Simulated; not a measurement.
# Pb(100) slab, 3 layers: phonon inputs changed

Aim: a phonon run on Pb(100) slab, 3 layers at the usual settings, then tests of other inputs against it.

Program: an electronic-structure code. Level of theory: DFT PBEsol, scalar-relativistic, plane waves, PAW; PAW set soft_1. Results are calculated unless marked as measured.

## 1. Set-up

The cell holds 3 atoms: 3 Pb. Its edges and angles: a = 3.360 Å, b = 3.360 Å, c = 33.700 Å, α = 90.0°, β = 90.0°, γ = 90.0°. It derives from Pb. Vacuum lies along c.

## 2. Zone-centre response

The cell comes from relaxations at this level that are not shown. The zone centre comes first: it holds the modes that light can see, as far as symmetry allows. No field response is asked, since the mesh shows no gap.

input.yaml reads:

```yaml
crystal:
  lattice:
    - [2.3757363246, 2.3757363246, 0.0]
    - [-2.3757363246, 2.3757363246, 0.0]
    - [0.0, 0.0, 33.6999994]
  atoms:
    - { symbol: Pb, position: [0.0, 0.0, 0.1925254773] }
    - { symbol: Pb, position: [0.5, 0.5, 0.2663204795] }
    - { symbol: Pb, position: [0.0, 0.0, 0.3401154817] }
  periodic: [true, true, false]
kpoints:
  mp_grid: { grid: [12, 12, 1] }
hamiltonian:
  xc: pbesol
  pseudopotentials: { kind: paw, paw: { folder: soft_1 }, xc_functional: pbe }
scf:
  occupations: { method: methfessel_paxton, width: 0.2 }
output:
  eigenvalues: true
phonons:
  method: dfpt
```

Started as:

```
$ dft run input.yaml --threads 4 --pin off --max-ram 16384MiB --backend cpu --events-out ev --progress --plain --runs-dir out
```

Numbers of over 12 decimals in the logs are rounded to 6 here.

The program printed:

```text
Warning: crystal.symmetry: narrowed to the stabiliser of the run's FFT grids — unitary ops 16 → 8. A phonons.method: dfpt run fills in the rows of the dynamical matrix that it does not solve by its symmetry operations, which is exact only for operations that map its FFT grids onto themselves: filled in by any other, the frequencies could depend on the order in which like atoms are typed, or, by more than the grids' own error, on where the crystal sits among the grids' points. Excluded: 8 operations. The run can therefore solve more perturbations, solve them on more k-points, or both, and cost more. [rest of the remark cut]
Engine: dft, aarch64-unknown-linux-gnu
Pseudopotentials: kind: paw
Pseudopotential: Pb, paw, valence charge 14, recommended cutoff 420 eV (normal), soft_1/Pb.paw
Functional definition: PBEsol
  exchange = pbesol_x
  correlation = pbesol_c
Crystal: 3 atoms, lattice volume = 380.414 Å³
Basis set: ecut = 420 eV, 7457 PW (Γ), exchange–correlation on 48×48×480 points (8 copies of the dense FFT grid, shifted against one another)
Bands: 26, of which v1, the nominal top of the filled ones, is band 21 counted from 1 (20 counted from 0)
Symmetry: 16 space group operations
k-points: 43 of 144 (irreducible under 2 space group operations, time reversal used)
Non-local potential: Pb, projectors of the file, l = 0: 2, l = 1: 2, l = 2: 2, l = 3: 1
PAW form: soft (Blöchl's): semilocal exchange-correlation on the pseudo side does not see the compensation charge
PAW frozen core: Pb, regenerated for the run's functional, and the local potential with it (the file was generated under x = pbe(κ = 0.804, μ = 0.219515), c = pbe(β = 0.066725))
PAW one-centre angular grid: Pb, 590 points (default); XC on 64 Gauss nodes
Initial density: superposition of atomic densities (neutral atoms: chi_scale 0, normalization atom)
Initial wavefunctions: pseudopotential atomic-orbital guess
Functional: x = pbesol(κ = 0.804, μ = 0.123457), c = pbesol(β = 0.046)
iter 1 solved again at ethr=1.64e-3 eV; its pass at ethr=3.10e-3 eV (dr2=6.87e-1 eV) is discarded
SCF iter   1: F=—  HF=-35270.919542 eV  |F-HF|=—  |Δ(HF+E_count)|=         —  Δρ=5.51e-3  dr2=7.31e-1  ethr=1.64e-3  ⟨swp⟩=1.1  Hψ=9339  notcnv=0
preconditioner: auto → LDOS  [metal: Δε(μ)=0.073 eV  Ē_g=15.974 eV  σ=0.200 eV  W_gap=0.30  n_scr=32 (ndim 8)  ℏωp=12.3 eV  f_vac=0.710  D(μ)=2.37/eV (n_scr^D=10)  β→1.0]
SCF iter   2: F=—  HF=-35270.774220 eV  |F-HF|=—  |Δ(HF+E_count)|=   1.45e-1  S|Δr|=    0.00e0  Δρ=3.75e-3  dr2=4.64e-2  ethr=1.64e-3  ⟨swp⟩=4.3  Hψ=2576  notcnv=0  defer=2
SCF iter   3: F=—  HF=-35270.771930 eV  |F-HF|=—  |Δ(HF+E_count)|=   2.29e-3  S|Δr|=    0.00e0  Δρ=1.79e-3  dr2=2.90e-2  ethr=1.10e-4  ⟨swp⟩=3.0  Hψ=3199  notcnv=0  defer=10
SCF iter   4: F=—  HF=-35270.764217 eV  |F-HF|=—  |Δ(HF+E_count)|=   7.71e-3  S|Δr|=    0.00e0  Δρ=3.76e-4  dr2=1.29e-3  ethr=6.91e-5  ⟨swp⟩=2.9  Hψ=2162  notcnv=0  defer=10
SCF iter   5: F=—  HF=-35270.763896 eV  |F-HF|=—  |Δ(HF+E_count)|=   3.20e-4  S|Δr|=    0.00e0  Δρ=1.55e-4  dr2=3.15e-4  ethr=3.07e-6  ⟨swp⟩=3.1  Hψ=2852  notcnv=0  defer=10
SCF iter   6: F=—  HF=-35270.763841 eV  |F-HF|=—  |Δ(HF+E_count)|=   5.49e-5  S|Δr|=    0.00e0  Δρ=3.63e-5  dr2=8.70e-6  ethr=7.49e-7  ⟨swp⟩=3.0  Hψ=2257  notcnv=0  defer=10
SCF iter   7: F=—  HF=-35270.763849 eV  |F-HF|=—  |Δ(HF+E_count)|=   7.94e-6  S|Δr|=    0.00e0  Δρ=1.25e-5  dr2=1.51e-6  ethr=2.07e-8  ⟨swp⟩=3.6  Hψ=2720  notcnv=0  defer=10
SCF iter   8: F=—  HF=-35270.763832 eV  |F-HF|=—  |Δ(HF+E_count)|=   1.73e-5  S|Δr|=    0.00e0  Δρ=4.27e-6  dr2=6.34e-8  ethr=3.60e-9  ⟨swp⟩=3.1  Hψ=2450  notcnv=0  defer=8
SCF iter   9: F=—  HF=-35270.763832 eV  |F-HF|=—  |Δ(HF+E_count)|=   5.30e-9  S|Δr|=    0.00e0  Δρ=1.31e-6  dr2=7.45e-9  ethr=1.51e-10  ⟨swp⟩=2.9  Hψ=2749  notcnv=0  defer=8
SCF iter  10: F=—  HF=-35270.763832 eV  |F-HF|=—  |Δ(HF+E_count)|=   4.08e-9  S|Δr|=    0.00e0  Δρ=3.38e-7  dr2=8.27e-10  ethr=1.77e-11  ⟨swp⟩=2.9  Hψ=2491  notcnv=0  defer=8
SCF iter  11: F=—  HF=-35270.763832 eV  |F-HF|=—  |Δ(HF+E_count)|=   1.12e-9  S|Δr|=    0.00e0  Δρ=5.95e-8  dr2=1.63e-11  ethr=1.97e-12  ⟨swp⟩=3.5  Hψ=2532  notcnv=0  defer=8
SCF iter  12: F=-35270.763832 eV  HF=-35270.763832 eV  |F-HF|=2.18e-11  |Δ(HF+E_count)|=  7.28e-11  S|Δr|=    0.00e0  Δρ=1.08e-8  dr2=4.39e-13  ethr=1.00e-12  ⟨swp⟩=16.0  Hψ=9420  notcnv=0
SCF 1 converged in 12 iterations: F = -35270.763832 eV  dr2 = 4.39e-13
  greatest PAW one-centre occupation: 0.978 electrons in one spin orbital (limit 2), on the Pb atom at site 2 (counted from 0), in its partial waves of l = 2
DFPT response loops at Γ: preconditioner auto → none (partly filled bands, converged f_vac=0.718); β = 0.50; Broyden in place of MSR1
SCF converged after 12 iterations
Stability not checked: this state was not tested for a lower state beside it, because cold or Methfessel-Paxton smearing, or corrected tetrahedra, fill the levels in a way that the test cannot read (fill_not_monotonic; see scf.lower_state_search)
Free energy (F): -35270.763832 eV
Harris-Foulkes:  -35270.763832 eV  (|F-HF|=2.18e-11)
Internal energy: -35270.756096 eV  (E = F + TS)
E sigma→0 (E₀):  -35270.761898 eV
Entropy (-TS):   -0.007736 eV (-2.579 meV/atom)
Fermi energy:    -3.817992 eV
--- Per-component energies (eV) ---
  E_band       = -730.117751
  E_kinetic    = 880.437349
  E_local      = -88076.923232  (includes V_loc(G=0)·N_el)
  E_nonlocal   = 921.932660
  E_hartree    = 43385.153141
  E_xc         = -611.980376
  E_vxc        = -413.583341  (∫ρ·V_xc dr)
  E_paw        = -30729.300938  (= ΣΔE_a)
  E_vpaw       = -812.287438  (= ΣTr[D̂ρ^β])
  E_aug_tail   = -0.000029  (compensation charges beyond the density's cutoff)
  E_ewald      = 38959.738819
  E_core_change = 0.186511  (= ΣΔE_core)
  E_smearing   = -0.007736  (= −TS)
  E_closure    = -0.000000  (closes the sum)
  Σ components = -35270.763832   (vs F -35270.763832, Δ=0.00e0)
--- Band table (eV; the first three rows and the last of 43) ---
  k-point 0: bands = [... 17 lower, -12.0396, -6.5579, -3.6905, -0.9678 (-0.9685°), -0.6609 (-0.6609°), -0.6609 (-0.6609°), -0.1612 (-0.1935°), 0.3760, ... 1 higher]
  k-point 1: bands = [... 17 lower, -11.9749, -6.4541, -3.7411, -1.5302 (-1.5302°), -1.1195 (-1.1197°), -0.5468 (-0.5468°), -0.1147 (-0.1279°), -0.0525, ... 1 higher]
  k-point 2: bands = [... 17 lower, -11.7927, -6.1599, -4.2959, -2.4568, -2.4265, -0.3040 (-0.3064°), -0.2108, -0.2105, ... 1 higher]
  k-point 42: bands = [... 17 lower, -10.0045, -6.6640, -6.6640, -5.0527, -5.0527, -3.0652, -3.0652, -2.7634, ... 1 higher]
  ° read free of the cell's end (the report's vacuum.weakly_bound_levels)
--- Phonons (Γ-DFPT): 6 representative perturbations + reference, on 43 of 144 k-points (Σ response iterations 27) ---
  ASR residual: 1.357e-4 → 0.000e0 eV/Å²; symmetrization residual: 9.189e-5 eV/Å²
  The last average, over the group as it would stand without the narrowing to the FFT grids, took up to 1.328e-5 eV/Å² of the zone centre's force constants
  ASR residual per site (eV/Å²): 5.71e-5 1.36e-4 1.29e-4
  Γ frequencies (cm⁻¹): 0.00 0.00 0.00 24.94 24.94 45.73 45.73 46.85 74.30
  non-analytic LO–TO correction: not included (Born effective charges unavailable; polar crystals: no LO–TO splitting at Γ)
```

Wall time 98 s (4 threads of Arm Neoverse V1, shared host); peak memory 1.7 GiB.

In the SCF lines HF is the Harris–Foulkes energy and dr2 the Hartree energy of the density residual, in eV; the loop may stop once dr2 is under the threshold and the program's other checks hold. Hψ counts applications of the Hamiltonian.

This step gave:

```
gap on the k-mesh                                       : 0 eV
sum-rule residual before enforcement                    : 1.36e-4 eV/Å²
point group                                             : 4/mmm
area per atom                                           : 3.763 Å²
highest optical mode at the zone centre (no LO-TO term) : 74.3 cm⁻¹
lowest optical zone-centre mode                         : 24.94 cm⁻¹
```

Patterns of degenerate modes are one choice out of their space. Modes at Γ:

| mode | frequency (cm⁻¹) | symmetry |
| --- | --- | --- |
| 1 | 0.0 | acoustic |
| 2 | 0.0 | acoustic |
| 3 | 0.0 | acoustic |
| 4 | 24.9 | Eg |
| 5 | 24.9 | Eg |
| 6 | 45.7 | Eu |
| 7 | 45.7 | Eu |
| 8 | 46.9 | A1g |
| 9 | 74.3 | A2u |

Displacements in mode 5 (24.9 cm⁻¹), the largest set to 1:
```
Pb1  0.00  1.00  0.00
Pb2  0.00  0.00  0.00
Pb3  0.00 -1.00  0.00
```

Displacements in mode 9 (74.3 cm⁻¹), the largest set to 1:
```
Pb1  0.00  0.00 -0.50
Pb2  0.00  0.00  1.00
Pb3  0.00  0.00 -0.50
```

Before it was imposed, the acoustic sum rule was missed by 1.4e-4 eV/Å². Small misses are needed for a sound result but don't prove that mesh and cutoff are converged. The lowest optical mode is real, 24.9 cm⁻¹.

## 3. Response at finite wavevector

Stability and thermal properties need the whole zone. Linear response on a 4×4×1 q mesh gives force constants as far as a supercell of that size would.

input.yaml: that of step 2 with these lines changed.

```diff
@@ -21 +21,6 @@
   method: dfpt
+  qmesh: [4, 4, 1]
+  temperatures: { t_max: 1000, t_step: 50 }
+  qpath:
+    path: [[0.0, 0.0, 0.0], [0.0, 0.5, 0.0], [0.5, 0.5, 0.0], [0.0, 0.0, 0.0]]
+    npoints: 10
```

The program printed:

```text
[...]
Crystal: 3 atoms, lattice volume = 380.414 Å³
Basis set: ecut = 420 eV, 7457 PW (Γ), exchange–correlation on 48×48×480 points (8 copies of the dense FFT grid, shifted against one another)
Bands: 26, of which v1, the nominal top of the filled ones, is band 21 counted from 1 (20 counted from 0)
Symmetry: 16 space group operations
k-points: 28 of 144 (irreducible under 8 space group operations)
[...]
SCF iter  12: F=-35270.763832 eV  HF=-35270.763832 eV  |F-HF|=5.82e-11  |Δ(HF+E_count)|=  4.37e-11  S|Δr|=    0.00e0  Δρ=9.98e-9  dr2=4.39e-13  ethr=1.00e-12  ⟨swp⟩=17.0  Hψ=6287  notcnv=0
SCF 1 converged in 12 iterations: F = -35270.763832 eV  dr2 = 4.39e-13
[...]
phonons: the bands overlap, so this run is a metal and interpolates without the dipole-dipole term. If the crystal is really an insulator or semiconductor, its LO-TO splitting is missing
NSCF: frozen V_eff on 28 k-points
[...]
DFPT response loops at q = (0, 0, 0) (fractional): preconditioner auto → none (partly filled bands, converged f_vac=0.718); β = 0.50; Broyden in place of MSR1
[...]
SCF converged after 12 iterations
[...]
Free energy (F): -35270.763832 eV
[...]
Internal energy: -35270.756096 eV  (E = F + TS)
E sigma→0 (E₀):  -35270.761898 eV
Entropy (-TS):   -0.007736 eV (-2.579 meV/atom)
Fermi energy:    -3.817992 eV
[...]
--- Band table (eV; the first three rows and the last of 28) ---
  k-point 0: bands = [... 17 lower, -12.0396, -6.5579, -3.6905, -0.9678 (-0.9685°), -0.6609 (-0.6609°), -0.6609 (-0.6609°), -0.1612 (-0.1935°), 0.3760, ... 1 higher]
  k-point 1: bands = [... 17 lower, -11.9749, -6.4541, -3.7411, -1.5302 (-1.5302°), -1.1195 (-1.1197°), -0.5468 (-0.5468°), -0.1147 (-0.1279°), -0.0525, ... 1 higher]
  k-point 2: bands = [... 17 lower, -11.7927, -6.1599, -4.2959, -2.4568, -2.4265, -0.3040 (-0.3064°), -0.2108, -0.2105, ... 1 higher]
  k-point 27: bands = [... 17 lower, -10.0045, -6.6640, -6.6640, -5.0527, -5.0527, -3.0652, -3.0652, -2.7634, ... 1 higher]
  ° read free of the cell's end (the report's vacuum.weakly_bound_levels)
--- Phonons (Γ-DFPT): 6 representative perturbations + reference (Σ response iterations 25) ---
  ASR residual: 1.029e-4 → 0.000e0 eV/Å²; symmetrization residual: 8.716e-5 eV/Å²
[...]
ASR residual per site (eV/Å²): 9.67e-5 9.96e-5 1.03e-4
  Γ frequencies (cm⁻¹): 0.00 0.00 0.00 24.94 24.94 45.74 45.74 46.85 74.30
--- Phonons (arbitrary-q DFPT): 6 irreducible q on the 4×4×1 mesh ---
  q = [0.0000, 0.0000, 0.0000] (star 1, of the zone-centre solve; hermiticity 6.22e-5, symmetrization 5.91e-12, taken by the last average 1.71e-6): -0.00 0.00 0.00 24.94 24.94 45.74 45.74 46.85 74.30
  q = [0.0000, 0.2500, 0.0000] (star 4, 6 solved perturbations in 684 linear systems a pass and spin channel, the states on 144 of 144 k-point pairs; hermiticity 3.24e-5, symmetrization 4.50e-9, taken by the last average 6.53e-6): 3.07 9.41 17.40 22.61 42.89 43.53 49.04 70.79 78.65
[...]
q = [0.2500, 0.2500, 0.0000] (star 4, 9 solved perturbations on 78 of 144 k-point pairs; hermiticity 1.80e-5, symmetrization 7.47e-9, taken by the last average 4.76e-6): -7.43 30.60 31.20 35.23 45.21 45.74 60.70 70.59 74.40
[...]
sum rule: each row above includes the acoustic sum rule's correction from the zone centre's row sums; it moved no ω² by more than (0.37 cm⁻¹)²
  mesh force constants: q→R imaginary residual 2.23e-18; ASR residual 1.029e-4 → 0.000e0 eV/Å²; symmetrization residual 3.109e-15 eV/Å²
  interpolated dispersion: 31 rows × 9 modes
  density of states and harmonic sums: on the 20×20×1 q-mesh, interpolated from the force constants of a 4×4×1 supercell (no non-analytic term)
  largest difference from the sums on the solved wave vectors: F 3.14e-2 eV, S 3.14e-5 and C_V 3.23e-7 eV/K
  zero-point energy: 0.025153 eV/cell   skipped modes (ω ≤ 0): 30, of them read as no rigid motion or as one in doubt: 27 (4.300e-1 modes/cell left out, lowest -16.10 cm⁻¹)   left out of the sums: 4.86e-2 of the cell's modes: C_V's classical limit lies that fraction below 3 k_B per atom; for a crystal, a wire or a layer, F and S can be off by more, and a phonons.interpolated_qmesh denser along its periods is the remedy for the sampling
```

The job ended after 13 min (4 threads; peak memory 3.4 GiB; 49 min of CPU time).

This step gave:

| Item | Value |
| --- | --- |
| sum-rule residual before enforcement | 1.03e-4 eV/Å² |
| lowest frequency on the path | -15.88 cm⁻¹ |
| highest frequency on the path or at a solved wavevector | 95.64 cm⁻¹ |
| lowest mode on the q mesh (acoustic modes at Γ apart) | -7.43 cm⁻¹ |

Frequencies (cm⁻¹) solved at each irreducible wavevector; negative means imaginary. Frequencies by wavevector, by row:

| q in reciprocal lattice units | star | mode 1 | mode 2 | mode 3 | mode 4 | mode 5 | mode 6 | mode 7 | mode 8 | mode 9 |
| --- | --- | --- | --- | --- | --- | --- | --- | --- | --- | --- |
| 0 0 0 | 1 | 0 | 0 | 0 | 24.9 | 24.9 | 45.7 | 45.7 | 46.9 | 74.3 |
| 0 0.25 0 | 4 | 3.1 | 9.4 | 17.4 | 22.6 | 42.9 | 43.5 | 49 | 70.8 | 78.7 |
| 0 -0.5 0 | 2 | 14.3 | 26.7 | 28.7 | 35 | 38.5 | 46.9 | 63.7 | 64.3 | 95.6 |
| 0.25 0.25 0 | 4 | -7.4 | 30.6 | 31.2 | 35.2 | 45.2 | 45.7 | 60.7 | 70.6 | 74.4 |
| 0.25 -0.5 0 | 4 | 23.5 | 35.7 | 39.8 | 45.5 | 47 | 56.7 | 63 | 73 | 88.2 |
| -0.5 -0.5 0 | 1 | 39.8 | 48.2 | 54.3 | 54.3 | 57 | 61.3 | 61.3 | 79.2 | 79.2 |

Symmetry leaves 6 wavevectors to solve. The lowest mode among them, the acoustic zeros apart, lies at q = (0.25, 0.25, 0) and is slightly imaginary, 7.4i cm⁻¹, too near zero to call. Between them the interpolated path dips to 16i cm⁻¹.

## 4. Test: Anderson mixing at beta 1.5

The change under test: Anderson mixing at beta 1.5. Strong mixing can keep the SCF from settling. Against the base run the input also has no q mesh and a cap on SCF iterations.

This step: DFT PBEsol, scalar-relativistic, plane waves, PAW.

input.yaml, the sections that differ from step 3:

```yaml
scf:
  occupations: { method: methfessel_paxton, width: 0.2 }
  max_iter: 50
  mixing: { algorithm: anderson, beta: 1.5, ndim: 1, preconditioner: none }
phonons:
  method: dfpt
# crystal, kpoints, hamiltonian, output: as in step 3
```

The program printed:

```text
Error: invalid value for `scf.mixing.beta`: must be finite and in (0, 1]; got 1.5
```

It took 0.03 s on 4 threads; peak memory 0.033 GiB.

The program refused the input before any cycle.

The program's message: “Error: invalid value for `scf.mixing.beta`: must be finite and in (0, 1]; got 1.5”

The fault put into the input: mixing far too strong.

[end of part 1 of 2]

[Logs are printed without paths, hosts, clocks, repeated set-up lines and the standing remarks that a program may print on its own settings, such as how far it seeks lower states.]

[Hosts, paths, dates, database ids (printed as entryN), source tags and the programs' standing remarks are cut or masked in the printed files.]
